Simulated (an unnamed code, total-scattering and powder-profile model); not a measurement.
# Local structure from G(r)

The sample is crystalline Cd3Mo. Simulated PDF in the usual small-box form: Gaussian pair peaks weighted by bi bj/⟨b⟩² (atomic numbers for X-rays), the baseline −4πρ₀r, resolution damping and a Fourier cut at Qmax. Settings: X-ray weights (bi = Z), Uiso Cd 0.0069, Mo 0.0087 Å², Qmax 22 Å⁻¹, Qdamp 0.03 Å⁻¹, Qbroad 0.01 Å⁻¹, δ₂ 0 Å², r up to 10.0 Å.

```text
 0.90  -0.56   1.00  -0.64   1.10  -0.72   1.20  -0.75
 1.30  -0.84   1.40  -0.91   1.50  -0.94   1.60  -1.04
 1.70  -1.10   1.80  -1.13   1.90  -1.24   2.00  -1.29
 2.10  -1.32   2.20  -1.44   2.30  -1.47   2.40  -1.52
 2.50  -1.64   2.60  -1.57   2.70  -1.14   2.80   0.94
 2.90   5.69   3.00   9.72   3.10   8.32   3.20   3.04
 3.30  -0.84   3.40  -1.98   3.50  -2.21   3.60  -2.34
 3.70  -2.34   3.80  -2.40   3.90  -2.31   4.00  -1.47
 4.10  -0.06   4.20   0.51   4.30  -0.29   4.40  -1.07
 4.50  -1.33   4.60  -2.03   4.70  -2.77   4.80  -2.90
 4.90  -2.45   5.00   0.18   5.10   5.26   5.20   8.53
 5.30   7.08   5.40   3.15   5.50  -0.53   5.60  -2.76
 5.70  -3.01   5.80  -2.05   5.90  -0.83   6.00   0.44
 6.10   0.89   6.20  -0.32   6.30  -2.24   6.40  -2.45
 6.50   0.30   6.60   3.22   6.70   2.40   6.80  -0.69
 6.90  -1.63   7.00  -0.77   7.10  -1.21   7.20  -2.37
 7.30  -2.04   7.40  -1.18   7.50  -1.89   7.60  -3.02
 7.70  -1.41   7.80   3.10   7.90   6.73   8.00   6.82
 8.10   4.96   8.20   3.02   8.30   0.33   8.40  -2.62
 8.50  -4.26   8.60  -4.69   8.70  -3.34   8.80   0.20
 8.90   2.35   9.00   0.83   9.10  -1.00   9.20  -0.60
 9.30   1.01   9.40   1.95   9.50   0.35   9.60  -2.80
 9.70  -3.89   9.80  -2.16   9.90   0.28  10.00   1.48
```
(pairs of r in Å and G in Å⁻²)

**Question.** Assign the peaks at low r and give the coordination.

| maximum (Å) | G (Å⁻²) | heaviest pairs near it |
| --- | --- | --- |
| 3.03 | 10.0 | Cd–Cd 2.955 to 3.062 Å, 8 per Cd on average; Cd–Mo 2.955 to 3.062 Å, 4 per Cd on average |
| 4.19 | 0.5 | Cd–Cd 4.179 Å, 4 per Cd on average; Mo–Mo 4.179 Å, 4 per Mo on average |

Weights bi bj/⟨b⟩² an atom pair: Cd–Cd 1.07, Cd–Mo 0.93, Mo–Mo 0.82.

Some elements scatter nearly alike (Cd and Mo), so their split among the neighbours comes from the model, not from G(r).

Below the shortest distance G follows −4πρ₀r with ρ₀ = 0.0512 Å⁻³, a slope of -0.643 Å⁻³. The cut at Qmax adds ripples of period 2π/Qmax = 0.29 Å.

The structure:

Space group I4/mmm (no. 139), a = 4.1788 Å, c = 8.9539 Å.

```csv
site,atom,x,y,z
2b,Cd,1/2,1/2,0
4d,Cd,1/2,0,1/4
2a,Mo,0,0,0
```

A made-up structure: cell and coordinates come from a PBE relaxation of a made-up starting structure.

Measured cost: 21 s on 4 threads of Arm Neoverse V1, shared host (unnamed code, cell relaxation, PBE, Cd3Mo, 4 atoms, k-mesh 9×9×9, cutoff 420 eV).

[Logs are printed without paths, hosts, clocks, repeated set-up lines and the standing remarks that a program may print on its own settings, such as how far it seeks lower states.]

[A formula made up here can match a known compound.]
